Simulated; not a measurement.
## A hypothetical structure for C3N

This structure for C3N is made up. Its elements were placed in a known structure type with a cell scaled to their sizes. What cell does the guess relax to, and how far off was it?

Method: DFT, PBE, plane-wave PAW, files of the set soft_1, scalar-relativistic, no spin, cell and ions relaxed at zero pressure; PAW set soft_1, in the first sound run; inputs show where later runs differ.

**1. Set-up**

It takes space group R-3m (No. 166, trigonal). The conventional cell has a = 2.416 Å, b = 2.416 Å, c = 52.882 Å, α = 90.00°, β = 90.00°, γ = 120.00°. Nearest to N lie 3 C at 1.39 Å. Nearest to C lie 3 N at 1.39 Å. C has 3 C at 1.40 Å nearest. Nearest to C lie 3 C at 1.40 Å. Farther neighbours and most contacts between anions are not listed.

As a file:

```cif
data_structure
_symmetry_space_group_name_H-M 'R-3m:H'
_symmetry_Int_Tables_number 166
_cell_length_a 2.4160
_cell_length_b 2.4160
_cell_length_c 52.8820
_cell_angle_alpha 90.000
_cell_angle_beta 90.000
_cell_angle_gamma 120.000
_cell_volume 267.32
loop_
_atom_site_label
_atom_site_type_symbol
_atom_site_symmetry_multiplicity
_atom_site_Wyckoff_symbol
_atom_site_fract_x
_atom_site_fract_y
_atom_site_fract_z
_atom_site_occupancy
N1 N 6 c 0.33333 0.66667 0.30243 1
C1 C 6 c 0.66667 0.33333 0.30213 1
C2 C 6 c 0.66667 0.33333 0.23943 1
C3 C 6 c 0.66667 0.33333 0.09513 1
```

**2. Relaxation of the guess**

The guess takes its coordinates from another compound and its volume from a rule, so the cell and any free coordinates are relaxed together.

input.yaml reads:

```yaml
crystal:
  lattice:
    - [1.208, 0.697439125, 17.627333333]
    - [-1.208, 0.697439125, 17.627333333]
    - [0.0, -1.39487825, 17.627333333]
  atoms:
    - { symbol: "N", position: [0.63576666, 0.63576666, 0.63576666] }
    - { symbol: "N", position: [0.36423334, 0.36423334, 0.36423334] }
    - { symbol: C, position: [0.968799993, 0.968799993, 0.968799993] }
    - { symbol: C, position: [0.031200007, 0.031200007, 0.031200007] }
    - { symbol: C, position: [0.906099993, 0.906099993, 0.906099993] }
    - { symbol: C, position: [0.093900007, 0.093900007, 0.093900007] }
    - { symbol: C, position: [0.761799993, 0.761799993, 0.761799993] }
    - { symbol: C, position: [0.238200007, 0.238200007, 0.238200007] }
kpoints:
  mp_grid: { grid: [13, 13, 13] }
scf:
  occupations: { method: fermi_dirac, width: 0.05 }
hamiltonian:
  xc: pbe
  pseudopotentials: { kind: paw, paw: { folder: soft_1 } }
relax:
  f_tol: 0.015
  max_steps: 70
  cell: {}
output:
  forces: true
  stress: true
```

Command:

```sh
$ dft run input.yaml --threads 4 --pin off --max-ram 10240MiB --backend cpu --events-out ev --progress --plain --runs-dir out
```

Numbers of over 12 decimals in the logs are rounded to 6 here.

Log:

```text
basis.fft_grid_basis auto: the FFT boxes are laid along the combinations [[1, 0, -1], [0, 1, -1], [0, 0, 1]] of the cell's own vectors, 2.416, 2.416 and 17.682 Å long. The dense box has 18×18×120 points. Along the cell's own vectors, as sized, it would have 120×120×120, 44.44 times as many. Of the 12 symmetry operations that the crystal satisfies within crystal.symmetry.tolerance (time reversal apart; of a slab, thos [...]
Engine: dft, aarch64-unknown-linux-gnu
Pseudopotentials: kind: paw
Pseudopotential: N, paw, valence charge 5, recommended cutoff 420 eV (normal), soft_1/N.paw
Pseudopotential: C, paw, valence charge 4, recommended cutoff 420 eV (normal), soft_1/C.paw
Functional definition: PBE
  parameter kappa = 0.804
  parameter beta = 0.066725
  exchange = pbe_x(kappa = kappa, mu = beta*pi^2/3)
  correlation = pbe_c(beta = beta)
Crystal: 8 atoms, lattice volume = 89.107 Å³
Basis set: ecut = 420 eV, 1673 PW (Γ), FFT grids on a1−a3, a2−a3, a3, exchange–correlation on 36×36×240 points (8 copies of the dense FFT grid, shifted against one another)
Bands: 25, of which v1, the nominal top of the filled ones, is band 17 counted from 1 (16 counted from 0)
Symmetry: 12 space group operations
Space group: R-3m (ITA 166), of the structure as read, at distance tolerance 4.5e-5 Å
k-points: 231 of 2197
Non-local potential: N, projectors of the file, l = 0: 2, l = 1: 2, l = 2: 1
Non-local potential: C, projectors of the file, l = 0: 2, l = 1: 2, l = 2: 1
PAW form: soft (Blöchl's): semilocal exchange-correlation on the pseudo side does not see the compensation charge
PAW one-centre angular grid: N, 110 points (default); XC on 64 Gauss nodes
PAW one-centre angular grid: C, 110 points (default); XC on 64 Gauss nodes
Initial density: superposition of atomic densities (chi_scale 0.1, normalization cell), built separately for each of the 4 bonded fragments (scf.initial_density.interfragment_charge_transfer: auto; true builds it for the cell as a whole; a typed value also counts as a typed key of the start: scf.initial_density.chi_scale says what that changes, if anything)
Initial wavefunctions: pseudopotential atomic-orbital guess
Functional: x = pbe(κ = 0.804, μ = 0.219515), c = pbe(β = 0.066725)
SCF iter   1: F=—  HF=-2275.107424 eV  |F-HF|=—  |Δ(HF+E_count)|=         —  Δρ=1.13e-1  dr2=3.66e1  ethr=3.10e-3  ⟨swp⟩=6.7  Hψ=30437  notcnv=0  defer=15
preconditioner: auto → LDOS  [insulator: Δε(μ)=0.145 eV  Ē_g=17.401 eV  σ=0.050 eV  W_gap=0.58  n_scr=12 (ndim 8)  ℏωp=22.9 eV  f_vac=0.231  D(μ)=1.81/eV (n_scr^D=10)  ε∞_Penn≈2.7  β→1.0]
SCF iter   2: F=—  HF=-2270.225274 eV  |F-HF|=—  |Δ(HF+E_count)|=    4.88e0  Δρ=3.02e-2  dr2=5.77e-1  ethr=3.10e-3  ⟨swp⟩=4.1  Hψ=16039  notcnv=0  defer=469
SCF iter   3: F=—  HF=-2270.296661 eV  |F-HF|=—  |Δ(HF+E_count)|=   7.14e-2  Δρ=8.99e-3  dr2=6.01e-2  ethr=1.70e-3  ⟨swp⟩=3.3  Hψ=12619  notcnv=0  defer=551
SCF iter   4: F=—  HF=-2270.277845 eV  |F-HF|=—  |Δ(HF+E_count)|=   1.88e-2  Δρ=2.49e-3  dr2=6.01e-3  ethr=1.77e-4  ⟨swp⟩=2.8  Hψ=11898  notcnv=0  defer=559
SCF iter   5: F=—  HF=-2270.277112 eV  |F-HF|=—  |Δ(HF+E_count)|=   7.33e-4  Δρ=4.34e-4  dr2=3.90e-4  ethr=1.77e-5  ⟨swp⟩=2.1  Hψ=9300  notcnv=0  defer=554
SCF iter   6: F=—  HF=-2270.277175 eV  |F-HF|=—  |Δ(HF+E_count)|=   6.33e-5  Δρ=1.22e-4  dr2=1.88e-5  ethr=1.15e-6  ⟨swp⟩=2.0  Hψ=7348  notcnv=0  defer=552
SCF iter   7: F=—  HF=-2270.277163 eV  |F-HF|=—  |Δ(HF+E_count)|=   1.18e-5  Δρ=3.00e-5  dr2=8.09e-7  ethr=5.53e-8  ⟨swp⟩=2.1  Hψ=7810  notcnv=0  defer=552
SCF iter   8: F=-2270.277163 eV  HF=-2270.277163 eV  |F-HF|=6.31e-9  |Δ(HF+E_count)|=   8.32e-8  Δρ=2.66e-6  dr2=7.86e-9  ethr=2.94e-10  ⟨swp⟩=5.0  Hψ=20394  notcnv=0
SCF 1 converged in 8 iterations: F = -2270.277163 eV  dr2 = 7.86e-9
  greatest PAW one-centre occupation: 0.777 electrons in one spin orbital (limit 2), on the N atom at site 1 (counted from 0), in its partial waves of l = 0
relax step   1: F+E_penalty+E_count = -2270.27716324 eV  Δ(F+E_penalty+E_count) = +0.000e0 eV  max|allowed force component| = 1.098e0 eV/Å  Δτ_max = 0.0000 Å  P = +4.500 GPa  Ω = 89.107 Å³  (8 SCF iters, dr2 threshold 1.00e-7 eV, accepted)
Crystal: 8 atoms, lattice volume = 93.103 Å³
Basis set: ecut = 420 eV, 1759 PW (Γ), FFT grids on a1−a3, a2−a3, a3, exchange–correlation on 36×36×240 points (8 copies of the dense FFT grid, shifted against one another)
Initial density: handed on by an earlier stage of this run
Initial wavefunctions: those handed on with the density
SCF iter   1: F=—  HF=-2270.879116 eV  |F-HF|=—  |Δ(HF+E_count)|=         —  Δρ=3.89e-2  dr2=1.55e0  ethr=3.10e-3  ⟨swp⟩=8.1  Hψ=30327  notcnv=0  defer=106
preconditioner: auto → LDOS  [insulator: Δε(μ)=0.497 eV  Ē_g=16.239 eV  σ=0.050 eV  W_gap=0.94  n_scr=12 (ndim 8)  ℏωp=22.4 eV  f_vac=0.285  D(μ)=0.23/eV (n_scr^D=2)  ε∞_Penn≈2.9  β→1.0]
SCF iter   2: F=—  HF=-2271.277494 eV  |F-HF|=—  |Δ(HF+E_count)|=   3.98e-1  Δρ=2.93e-2  dr2=3.19e0  ethr=3.10e-3  ⟨swp⟩=3.7  Hψ=14649  notcnv=0  defer=491
SCF iter   3: F=—  HF=-2270.405077 eV  |F-HF|=—  |Δ(HF+E_count)|=   8.72e-1  Δρ=5.35e-3  dr2=1.81e-1  ethr=3.10e-3  ⟨swp⟩=3.1  Hψ=14201  notcnv=0  defer=482
SCF iter   4: F=—  HF=-2270.391327 eV  |F-HF|=—  |Δ(HF+E_count)|=   1.37e-2  Δρ=2.82e-3  dr2=1.42e-2  ethr=5.31e-4  ⟨swp⟩=2.2  Hψ=8155  notcnv=0  defer=483
SCF iter   5: F=—  HF=-2270.390708 eV  |F-HF|=—  |Δ(HF+E_count)|=   6.19e-4  Δρ=8.72e-4  dr2=1.05e-3  ethr=4.16e-5  ⟨swp⟩=2.0  Hψ=7517  notcnv=0  defer=492
SCF iter   6: F=—  HF=-2270.390479 eV  |F-HF|=—  |Δ(HF+E_count)|=   2.29e-4  Δρ=2.70e-4  dr2=3.90e-4  ethr=3.09e-6  ⟨swp⟩=2.1  Hψ=7164  notcnv=0  defer=491
SCF iter   7: F=—  HF=-2270.390466 eV  |F-HF|=—  |Δ(HF+E_count)|=   1.33e-5  Δρ=5.08e-5  dr2=8.25e-6  ethr=1.15e-6  ⟨swp⟩=1.4  Hψ=5668  notcnv=0  defer=491
SCF iter   8: F=—  HF=-2270.390466 eV  |F-HF|=—  |Δ(HF+E_count)|=   1.97e-7  Δρ=1.82e-5  dr2=1.41e-6  ethr=2.43e-8  ⟨swp⟩=2.1  Hψ=7543  notcnv=0  defer=491
SCF iter   9: F=-2270.390465 eV  HF=-2270.390465 eV  |F-HF|=1.90e-8  |Δ(HF+E_count)|=   8.80e-8  Δρ=4.51e-6  dr2=2.38e-8  ethr=2.35e-9  ⟨swp⟩=4.5  Hψ=17590  notcnv=0
SCF 2 converged in 9 iterations: F = -2270.390465 eV  dr2 = 2.38e-8
  greatest PAW one-centre occupation: 0.775 electrons in one spin orbital (limit 2), on the N atom at site 1 (counted from 0), in its partial waves of l = 0
[...]
relax step  13: F+E_penalty+E_count = -2270.43084726 eV  Δ(F+E_penalty+E_count) = -7.218e-4 eV  max|allowed force component| = 1.069e-1 eV/Å  Δτ_max = 0.1017 Å  P = -0.471 GPa  Ω = 87.612 Å³  energy of the carried Pulay correction = +2.951e-3 eV  (7 SCF iters, dr2 threshold 1.16e-7 eV, rejected (line search))
relax step  14: F+E_penalty+E_count = -2270.42977152 eV  Δ(F+E_penalty+E_count) = +3.540e-4 eV  max|allowed force component| = 1.439e-1 eV/Å  Δτ_max = 0.0501 Å  P = -0.423 GPa  Ω = 87.872 Å³  energy of the carried Pulay correction = +2.434e-3 eV  (9 SCF iters, rejected (line search))
relax step  15: F+E_penalty+E_count = -2270.43096474 eV  Δ(F+E_penalty+E_count) = -8.393e-4 eV  max|allowed force component| = 3.189e-3 eV/Å  Δτ_max = 0.0243 Å  P = +0.012 GPa  Ω = 87.992 Å³  energy of the carried Pulay correction = +2.196e-3 eV  (9 SCF iters, accepted)
relax step  16: F+E_penalty+E_count = -2270.43153444 eV  Δ(F+E_penalty+E_count) = -5.697e-4 eV  max|allowed force component| = 2.136e-3 eV/Å  Δτ_max = 0.0411 Å  P = -0.052 GPa  Ω = 87.761 Å³  energy of the carried Pulay correction = +2.655e-3 eV  (8 SCF iters, accepted)
relax step  17: F+E_penalty+E_count = -2270.43168600 eV  Δ(F+E_penalty+E_count) = -1.516e-4 eV  max|allowed force component| = 1.369e-3 eV/Å  Δτ_max = 0.0324 Å  P = -0.027 GPa  Ω = 87.703 Å³  energy of the carried Pulay correction = +2.771e-3 eV  (6 SCF iters, dr2 threshold 1.67e-8 eV, accepted)
relax step  18: F+E_penalty+E_count = -2270.42855375 eV  Δ(F+E_penalty+E_count) = +3.132e-3 eV  max|allowed force component| = 1.410e-3 eV/Å  Δτ_max = 0.0000 Å  P = -0.089 GPa  Ω = 87.703 Å³  stress off target by 9.94e-2 GPa  SCF on the basis re-selected at this cell (its energy is not comparable with the rows above)  (5 SCF iters)
relax step  19: F+E_penalty+E_count = -2270.42959752 eV  Δ(F+E_penalty+E_count) = -1.044e-3 eV  max|allowed force component| = 1.721e-3 eV/Å  Δτ_max = 0.0242 Å  P = -0.095 GPa  Ω = 87.335 Å³  energy of the carried Pulay correction = +9.366e-4 eV  (7 SCF iters, dr2 threshold 2.47e-8 eV, accepted)
relax step  20: F+E_penalty+E_count = -2270.43030758 eV  Δ(F+E_penalty+E_count) = -7.101e-4 eV  max|allowed force component| = 3.195e-3 eV/Å  Δτ_max = 0.0060 Å  P = -0.058 GPa  Ω = 87.067 Å³  energy of the carried Pulay correction = +1.601e-3 eV  (6 SCF iters, dr2 threshold 3.89e-8 eV, accepted)
relax step  21: F+E_penalty+E_count = -2270.43063742 eV  Δ(F+E_penalty+E_count) = -3.298e-4 eV  max|allowed force component| = 2.878e-3 eV/Å  Δτ_max = 0.0058 Å  P = -0.004 GPa  Ω = 86.936 Å³  energy of the carried Pulay correction = +1.915e-3 eV  (6 SCF iters, dr2 threshold 1.57e-8 eV, accepted)
relax step  22: F+E_penalty+E_count = -2270.42884045 eV  Δ(F+E_penalty+E_count) = +1.797e-3 eV  max|allowed force component| = 2.978e-3 eV/Å  Δτ_max = 0.0000 Å  P = -0.022 GPa  Ω = 86.936 Å³  stress off target by 5.54e-2 GPa  SCF on the basis re-selected at this cell (its energy is not comparable with the rows above)  (5 SCF iters)
relax step  23: F+E_penalty+E_count = -2270.43050451 eV  Δ(F+E_penalty+E_count) = -1.664e-3 eV  max|allowed force component| = 2.252e-3 eV/Å  Δτ_max = 0.0068 Å  P = +0.035 GPa  Ω = 86.316 Å³  energy of the carried Pulay correction = +1.552e-3 eV  (7 SCF iters, dr2 threshold 7.68e-9 eV, accepted)
relax step  24: F+E_penalty+E_count = -2270.43060796 eV  Δ(F+E_penalty+E_count) = -1.034e-4 eV  max|allowed force component| = 2.023e-3 eV/Å  Δτ_max = 0.0024 Å  P = +0.012 GPa  Ω = 86.277 Å³  energy of the carried Pulay correction = +1.650e-3 eV  (6 SCF iters, dr2 threshold 7.26e-9 eV, accepted)
iter 1 solved again at ethr=8.36e-8 eV; its pass at ethr=3.10e-3 eV (dr2=2.84e-5 eV) is discarded
SCF iter   1: F=—  HF=-2270.429124 eV  |F-HF|=—  |Δ(HF+E_count)|=         —  Δρ=4.48e-5  dr2=2.20e-7  ethr=8.36e-8  ⟨swp⟩=3.2  Hψ=46008  notcnv=0
preconditioner: auto → LDOS  [insulator: Δε(μ)=0.116 eV  Ē_g=16.197 eV  σ=0.050 eV  W_gap=0.51  n_scr=12 (ndim 8)  ℏωp=23.3 eV  f_vac=0.243  D(μ)=0.77/eV (n_scr^D=6)  ε∞_Penn≈3.1  β→1.0]
SCF iter   2: F=—  HF=-2270.429042 eV  |F-HF|=—  |Δ(HF+E_count)|=   8.18e-5  Δρ=8.40e-6  dr2=4.67e-8  ethr=6.46e-10  ⟨swp⟩=3.0  Hψ=10473  notcnv=0
SCF iter   3: F=—  HF=-2270.429042 eV  |F-HF|=—  |Δ(HF+E_count)|=   1.44e-8  Δρ=3.88e-6  dr2=1.16e-8  ethr=1.37e-10  ⟨swp⟩=2.0  Hψ=9452  notcnv=0
SCF iter   4: F=—  HF=-2270.429042 eV  |F-HF|=—  |Δ(HF+E_count)|=   1.36e-9  Δρ=7.42e-7  dr2=3.66e-10  ethr=3.41e-11  ⟨swp⟩=2.0  Hψ=8373  notcnv=0
SCF iter   5: F=-2270.429042 eV  HF=-2270.429042 eV  |F-HF|=2.00e-11  |Δ(HF+E_count)|=  1.05e-11  Δρ=1.26e-7  dr2=3.50e-11  ethr=1.00e-12  ⟨swp⟩=5.0  Hψ=20552  notcnv=0
SCF 25 converged in 5 iterations: F = -2270.429042 eV  dr2 = 3.50e-11
relax step  25: F+E_penalty+E_count = -2270.42904203 eV  Δ(F+E_penalty+E_count) = +1.566e-3 eV  max|allowed force component| = 2.126e-3 eV/Å  Δτ_max = 0.0000 Å  P = +0.003 GPa  Ω = 86.277 Å³  stress off target by 4.01e-2 GPa  SCF on the basis re-selected at this cell (its energy is not comparable with the rows above)  (5 SCF iters)
basis re-selected at this cell: Δ(F+E_penalty+E_count) = +1.566e-3 eV, ΔP = -0.009 GPa vs the last step (what re-selecting the basis moved, of the pressure what is left beyond the Pulay correction that the steps carried, after the strain that the cell walked since its last selection, with what the two solves' SCF thresholds leave and, on support functions, any second-order correction that the steps lacked; it is no m [...]
SCF converged after 5 iterations
Free energy (F): -2270.429042 eV
Harris-Foulkes:  -2270.429042 eV  (|F-HF|=2.00e-11)
Internal energy: -2270.422611 eV  (E = F + TS)
E sigma→0 (E₀):  -2270.425827 eV
Entropy (-TS):   -0.006431 eV (-0.804 meV/atom)
Fermi energy:    6.426868 eV
--- Per-component energies (eV) ---
  E_band       = -172.108640
  E_kinetic    = 797.416641
  E_local      = -2269.228180  (includes V_loc(G=0)·N_el)
  E_nonlocal   = 207.606176
  E_hartree    = 837.687950
  E_xc         = -398.139896
  E_vxc        = -494.425081  (∫ρ·V_xc dr)
  E_paw        = -857.870654  (= ΣΔE_a)
  E_vpaw       = -88.856164  (= ΣTr[D̂ρ^β])
  E_aug_tail   = 0.001976  (compensation charges beyond the density's cutoff)
  E_ewald      = -587.896624
  E_smearing   = -0.006431  (= −TS)
  E_closure    = 0.000000  (closes the sum)
  Σ components = -2270.429042   (vs F -2270.429042, Δ=0.00e0)
--- Forces (eV/Å), atoms counted from 1 ---
  atom   1  N     -0.00000000     0.00000000    -0.00207079
  atom   2  N     -0.00000000    -0.00000000     0.00207079
  atom   3  C      0.00000000    -0.00000000     0.00212582
  atom   4  C      0.00000000     0.00000000    -0.00212582
  atom   5  C     -0.00000000     0.00000000    -0.00149911
  atom   6  C      0.00000000    -0.00000000     0.00149911
  atom   7  C      0.00000000     0.00000000    -0.00106122
  atom   8  C      0.00000000    -0.00000000     0.00106122
  max |Σ_I F_I| component: 1.85e-17 eV/Å
--- Stress (GPa, compression-positive) ---
        0.024852      -0.000000       0.000000
       -0.000000       0.024852       0.000000
        0.000000       0.000000      -0.040086
  P = ⅓ Tr σ = 0.0032 GPa (0.032 kbar)
--- Relaxed structure (22 steps of the walk, 20 accepted, 3 SCFs on fresh bases) ---
  F+E_penalty+E_count = -2270.42904203 eV   max|allowed force component| = 2.126e-3 eV/Å   (the final SCF, on the basis selected at the relaxed cell)
  cell:  # Å, volume = 86.2774 Å³
    - [1.215441, 0.701735, 16.859253]
    - [-1.215441, 0.701735, 16.859253]
    - [0, -1.403471, 16.859253]
  atoms:
    - { symbol: N, position: [0.625110, 0.625110, 0.625110] }
    - { symbol: N, position: [0.374890, 0.374890, 0.374890] }
    - { symbol: C, position: [0.960013, 0.960013, 0.960013] }
    - { symbol: C, position: [0.039987, 0.039987, 0.039987] }
    - { symbol: C, position: [0.879126, 0.879126, 0.879126] }
    - { symbol: C, position: [0.120874, 0.120874, 0.120874] }
    - { symbol: C, position: [0.787542, 0.787542, 0.787542] }
    - { symbol: C, position: [0.212458, 0.212458, 0.212458] }
```

The job ended after 3.1 min (4 threads of Arm Neoverse V1, shared host; peak memory 0.68 GiB).

Relaxation path (22 of 25):

```
step  energy less that of the first step (eV)  largest force component (eV/Å)  pressure (GPa)  volume (Å³)
   1                                   0.0000                          1.0983            4.50        89.11
   2                                  -0.1133                          0.0382            0.89        93.10
   3                                  -0.1214                          0.0270            0.06        93.65
   4                                  -0.1294                          0.0310           -0.34        93.22
   6                                  -0.1442                          0.0222           -0.05        90.26
   7                                  -0.1487                          0.0227            0.02        88.84
   8                                  -0.1520                          0.0235            0.03        87.62
   9                                  -0.1537                          0.0241            0.01        86.92
  10                                  -0.1534                          0.0242            0.01        87.14
  11                                  -0.1504                          0.0130           -0.05        89.28
  12                                  -0.1530                          0.0064            0.13        88.33
  14                                  -0.1526                          0.1439           -0.42        87.87
  15                                  -0.1538                          0.0032            0.01        87.99
  16                                  -0.1544                          0.0021           -0.05        87.76
  17                                  -0.1545                          0.0014           -0.03        87.70
 18*                                  -0.1514                          0.0014           -0.09        87.70
  19                                  -0.1524                          0.0017           -0.10        87.34
  20                                  -0.1531                          0.0032           -0.06        87.07
 22*                                  -0.1517                          0.0030           -0.02        86.94
  23                                  -0.1533                          0.0023            0.03        86.32
  24                                  -0.1534                          0.0020            0.01        86.28
 25*                                  -0.1519                          0.0021            0.00        86.28
```

Relaxation steps marked * repeat the geometry before them on a plane-wave basis chosen anew for their cell, so energy and pressure can jump there. Other such steps can lie between the rows shown. Relaxation steps 13, 14 were tried and not accepted.

Forces are held to the 12 operations that the run works with; a distortion that breaks them can't arise in this run.

```
conventional cell, symmetrised  before   after  change
                         a (Å)   2.416   2.431  +0.6 %
                         b (Å)   2.416   2.431  +0.6 %
                         c (Å)  52.882  50.578  -4.4 %
              volume (Å³/atom)   11.14   10.78  -3.2 %
```

The atoms that moved most (Å, as changes of fractional coordinates times the final cell):

```
atom     dx     dy      dz  length
  C6  0.000  0.000   1.364   1.364
  C5  0.000  0.000  -1.364   1.364
  C7  0.000  0.000   1.302   1.302
  C8  0.000  0.000  -1.302   1.302
  N1  0.000  0.000  -0.539   0.539
  N2  0.000  0.000   0.539   0.539
  C4  0.000  0.000   0.444   0.444
  C3  0.000  0.000  -0.444   0.444
```

This step gave:

```
free energy             : -2270.4290 eV
energy at zero smearing : -2270.4258 eV
smearing term TS        : 0.006431 eV
Fermi energy            : 6.427 eV
electrons               : 34
symmetry operations     : 12
pressure                : 0.003206 GPa
```

The shortest distance of each pair, which need not be the same contact before and after:

```
pair  guess (Å)  relaxed (Å)
 C–C      1.396        1.403
 C–N      1.395        1.406
 N–N      2.416        2.431
```

The relaxation ends with a largest force component of 0.0021 eV/Å and a pressure of 0.00 GPa.

(Continued in part 2 of 2.)

[Logs are printed without paths, hosts, clocks, repeated set-up lines and the standing remarks that a program may print on its own settings, such as how far it seeks lower states.]

[Hosts, paths, dates, database ids (printed as entryN), source tags and the programs' standing remarks are cut or masked in the printed files.]
